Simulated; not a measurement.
## Ionisation potential and electron affinity of WSSe/WSSe (bilayer of trigonal-prismatic sheets)

Wanted: ionisation potential and electron affinity of WSSe/WSSe (bilayer of trigonal-prismatic sheets) from density functionals and G0W0.

Main program and level: unnamed code; density functionals and G0W0, plane waves, PAW, Coulomb interaction cut off across the vacuum.

This is a report of a sequence of runs, with most program output left out.

## 1. The starting structure

The cell holds 6 atoms: 2 W, 2 S and 2 Se. Cell: a = 3.221 Å, b = 3.221 Å, c = 42.000 Å, α = 90.0°, β = 90.0°, γ = 120.0°. Regions: layer 1 (WSSe), 3 atoms (1 W, 1 S and 1 Se); layer 2 (WSSe), 3 atoms (1 W, 1 S and 1 Se). Vacuum lies along c.

The structure was relaxed with PBE-D3(BJ). In the band run's own cell and settings the largest force is 0.13 eV/Å. The runs that relaxed it are not among those shown. Spin-orbit coupling is left out unless a step names it. The Coulomb interaction is cut off across the vacuum.

## 2. PBE, 9×9×1 mesh

The cheap functional maps the bands first; the places of the edges decide which points the dearer methods must see.

This step: DFT, PBE, plane waves, PAW; PAW set soft_1.

input.yaml

```yaml
crystal:
  lattice:
    - [3.2206075182, 0.0, 0.0]
    - [-1.6103037591, 2.7891279264, 0.0]
    - [0.0, 0.0, 42.0]
  atoms:
    - { symbol: W, position: [0.3333333333, 0.6666666667, 0.4291374954] }
    - { symbol: S, position: [0.6666666667, 0.3333333333, 0.4657719506] }
    - { symbol: Se, position: [0.6666666667, 0.3333333333, 0.3882239616] }
    - { symbol: W, position: [0.6666666667, 0.3333333333, 0.5708793871] }
    - { symbol: S, position: [0.0, 0.0, 0.5342191129] }
    - { symbol: Se, position: [0.0, 0.0, 0.6117760384] }
  periodic: [true, true, false]
kpoints:
  mp_grid: { grid: [9, 9, 1] }
  band_path:
    path:
      - [0, 0, 0]
      - [0.5, 0, 0]
      - [0.3333333333333, 0.3333333333333, 0]
      - [0, 0, 0]
    npoints: 10
hamiltonian:
  xc: pbe
  pseudopotentials: { kind: paw, paw: { folder: soft_1 } }
scf:
  occupations: { method: fermi_dirac, width: 0.02 }
  n_extra_bands: 6
output:
  eigenvalues: true
  forces: true
  stress: true
  write_density: true
  write_potential: true
  elf: true
  volumetric_format: npy
```

Launch:

```bash
dft run input.yaml --threads 4 --pin off --max-ram 17510MiB --backend cpu --events-out ev --progress --plain --runs-dir out
```

Run time: 15 s. Hardware: 4 threads of Arm Neoverse V1, shared host; peak memory 0.89 GiB; 59 s of CPU time.

Numbers from this step:

```yaml
filled_bands: 36
gap: 1.024 eV
valence_top_at: Γ
conduction_bottom_at: k = (0.167, 0.167, 0.000)
least_direct_gap: 1.718 eV
cell_height: 42 Å
thickness_between_outer_atoms: 9.389 Å
ionisation_potential_top_face: 4.352 eV
electron_affinity_top_face: 3.328 eV
```

The gap is indirect, with the least direct gap 0.69 eV higher.

The planar mean of the electrostatic potential energy oscillates, so the rows of the table below give means over windows of 1 Å about each position, cut where the curve ends. Its maxima inside the range that stand out by 2 % of the span (Å: eV): -2.0: -12.0, 0.0: -0.342, 2.0: -12.0. Its minima: -2.9: -19.1, -1.6: -13.4, 1.6: -13.5, 2.9: -19.2.

Planar mean of the electrostatic potential energy against height above the sheet's middle; means over each step:

```
height above the sheet's middle (Å)  planar mean of the electrostatic potential energy (eV)
                                -11                                                  0.0454
                                -10                                                  0.0454
                                 -9                                                  0.0451
                                 -8                                                  0.0408
                                 -7                                                 -0.0377
                                 -6                                                   -1.63
                                 -5                                                   -8.00
                                 -4                                                   -11.0
                                 -3                                                   -17.9
                                 -2                                                   -13.2
                                 -1                                                   -8.77
                                  0                                                  -0.924
                                  1                                                   -8.84
                                  2                                                   -13.2
                                  3                                                   -18.0
                                  4                                                   -11.1
                                  5                                                   -8.09
                                  6                                                   -1.72
                                  7                                                  -0.129
                                  8                                                 -0.0499
                                  9                                                 -0.0457
                                 10                                                 -0.0454
                                 11                                                 -0.0454
```

## 3. HSE06, 6×6×1 mesh

HSE06 mixes in a quarter of exact exchange at short range. Exchange couples all pairs of k points, which makes a full band path dear, so levels are read on the mesh and at chosen points.

This step: DFT, HSE06, plane waves, PAW; PAW set soft_1.

input.yaml

```yaml
crystal:
  lattice:
    - [3.2206075182, 0.0, 0.0]
    - [-1.6103037591, 2.7891279264, 0.0]
    - [0.0, 0.0, 42.0]
  atoms:
    - { symbol: W, position: [0.3333333333, 0.6666666667, 0.4291374954] }
    - { symbol: S, position: [0.6666666667, 0.3333333333, 0.4657719506] }
    - { symbol: Se, position: [0.6666666667, 0.3333333333, 0.3882239616] }
    - { symbol: W, position: [0.6666666667, 0.3333333333, 0.5708793871] }
    - { symbol: S, position: [0.0, 0.0, 0.5342191129] }
    - { symbol: Se, position: [0.0, 0.0, 0.6117760384] }
  periodic: [true, true, false]
kpoints:
  mp_grid: { grid: [6, 6, 1] }
  band_path:
    path:
      - [0.0, 0.0, 0.0]
      - [0.5, 0.0, 0.0]
      - [0.3333333333, 0.3333333333, 0.0]
      - [0.1666666667, 0.1666666667, 0.0]
    npoints: 1
hamiltonian:
  xc: hse06
  pseudopotentials: { kind: paw, paw: { folder: soft_1 } }
scf:
  occupations: { method: fixed }
  n_extra_bands: 6
output:
  eigenvalues: true
```

The job ended after 2.3 min (4 threads; peak memory 5.9 GiB).

This step gave:

```yaml
gap: 1.560 eV
valence_top_at: Γ
conduction_bottom_at: k = (0.167, 0.167, 0.000)
least_direct_gap: 2.210 eV
cell_height: 42 Å
thickness_between_outer_atoms: 9.389 Å
ionisation_potential_top_face: 4.734 eV
electron_affinity_top_face: 3.174 eV
exact_exchange_fraction: 0.25
```

The gap stands +0.54 eV against PBE.

## 4. G0W0@PBE, 260 bands, 6×6×1 mesh

Now the one-shot GW correction: screening in the RPA, then the self-energy of the levels asked for. This step takes PAW set soft_1 files.

This step: G0W0 on PBE, plane waves, PAW; PAW set soft_1.

input.yaml: that of step 3 with these lines changed.

```diff
@@ -15,11 +15,4 @@
   mp_grid: { grid: [6, 6, 1] }
-  band_path:
-    path:
-      - [0.0, 0.0, 0.0]
-      - [0.5, 0.0, 0.0]
-      - [0.3333333333, 0.3333333333, 0.0]
-      - [0.1666666667, 0.1666666667, 0.0]
-    npoints: 1
 hamiltonian:
-  xc: hse06
+  xc: pbe
   pseudopotentials: { kind: paw, paw: { folder: soft_1 } }
@@ -27,4 +20,7 @@
   occupations: { method: fixed }
-  n_extra_bands: 6
-output:
-  eigenvalues: true
+gw:
+  n_empty_bands: 224
+  ecut_chi: 41
+  qp_bands: [v2, c2]
+  qp_kpoints: band_edges
+  screening: { model: contour_deformation }
```

Wall time 1.9 min (4 threads); peak memory 2.6 GiB.

Numbers from this step:

- bands summed: 260
- plane waves in the screening matrix: 229
- G0W0 gap on the mesh: 1.435 eV
- k of the valence top: 0, 0, 0
- k of the conduction bottom: 0.1667, 0.1667, 0
- starting gap on the mesh: 1.026 eV
- least direct G0W0 gap on the computed points: 2.366 eV

The gap on the mesh goes from 1.03 eV to 1.44 eV, a correction of +0.41 eV. Between the two edge states, bare exchange in place of the xc potential would open the gap by 4.68 eV, and correlation takes back 4.27 eV.

## 5. G0W0@PBE, 592 bands, 6×6×1 mesh

Another rung: the empty bands reach about as high as the screening cutoff, so the two stay in balance.

input.yaml: that of step 4 with these lines changed.

```diff
@@ -20,5 +20,6 @@
   occupations: { method: fixed }
+  convergence: { dr2_threshold: 1.0e-10 }
 gw:
-  n_empty_bands: 224
-  ecut_chi: 41
+  n_empty_bands: 556
+  ecut_chi: 75.0
   qp_bands: [v2, c2]
```

Wall time 11 min (4 threads); peak memory 7 GiB; 43 min of CPU time.

Numbers from this step:

- bands summed: 592
- plane waves in the screening matrix: 539
- G0W0 gap on the mesh: 1.498 eV
- k of the valence top: 0, 0, 0
- k of the conduction bottom: 0.1667, 0.1667, 0
- starting gap on the mesh: 1.026 eV
- least direct G0W0 gap on the computed points: 2.340 eV

Against the run with 6×6×1 mesh, 224 empty bands, screening to 41 eV, PAW set soft_1 files, the gap moves by +0.06 eV.

## 6. Edges on one scale

Energies in eV below the vacuum level of the top face. Times are wall times on 4 threads of Arm Neoverse V1, shared host, good to a factor of about two.

```
              level   mesh  ionisation potential  electron affinity  difference     time
                PBE  9×9×1                  4.35               3.33        1.02     15 s
              HSE06  6×6×1                  4.73               3.17        1.56  2.3 min
G0W0@PBE, 260 bands  6×6×1                  4.08               2.65        1.44  1.9 min
G0W0@PBE, 592 bands  6×6×1                  4.42               2.93        1.50   11 min
```

## 7. Outcome

| Item | Value |
| --- | --- |
| PBE | IP 4.35 eV, EA 3.33 eV |
| HSE06 | IP 4.73 eV, EA 3.17 eV |
| G0W0@PBE, 592 bands (short of the band limit) | IP 4.42 eV, EA 2.93 eV |
| estimated G0W0 limit | IP 4.69 eV, EA 3.14 eV |
| known limits | not at the basis limit; coarse mesh for a sheet; no spin-orbit coupling |

In words: From 260 to 592 bands the ionisation potential grows by +0.34 eV while the gap changes by +0.06 eV. A line in one over the bands estimates limits of 4.69 eV and 3.14 eV. Against PBE, G0W0 at that limit moves the valence edge by −0.34 eV and the conduction edge by +0.18 eV. The sheet has a dipole: the vacuum levels of its two faces differ (by 0.09 eV in one of the runs), so the bottom face's values shift. Absolute G0W0 levels, the valence edge above all, usually converge more slowly with bands than the gap, and all values hold for this one mesh. The mesh in the plane is coarse for a sheet; gap and any exciton binding can still move on denser ones. The many-body steps are scalar-relativistic: spin-orbit coupling is not in them.

[Paths, hosts, dates, memory and timing lines, banners, echoed tables and standing remarks are left out of the program output.]

[Logs are printed without paths, hosts, clocks, repeated set-up lines and the standing remarks that a program may print on its own settings, such as how far it seeks lower states.]

[Runs of the session that timed out or met a known fault of the program may be left out.]

[Cells called generated may have been cut or substituted from an entry of the Crystallography Open Database or the Materials Project.]

[Hosts, paths, dates, database ids (printed as entryN), source tags and the programs' standing remarks are cut or masked in the printed files.]
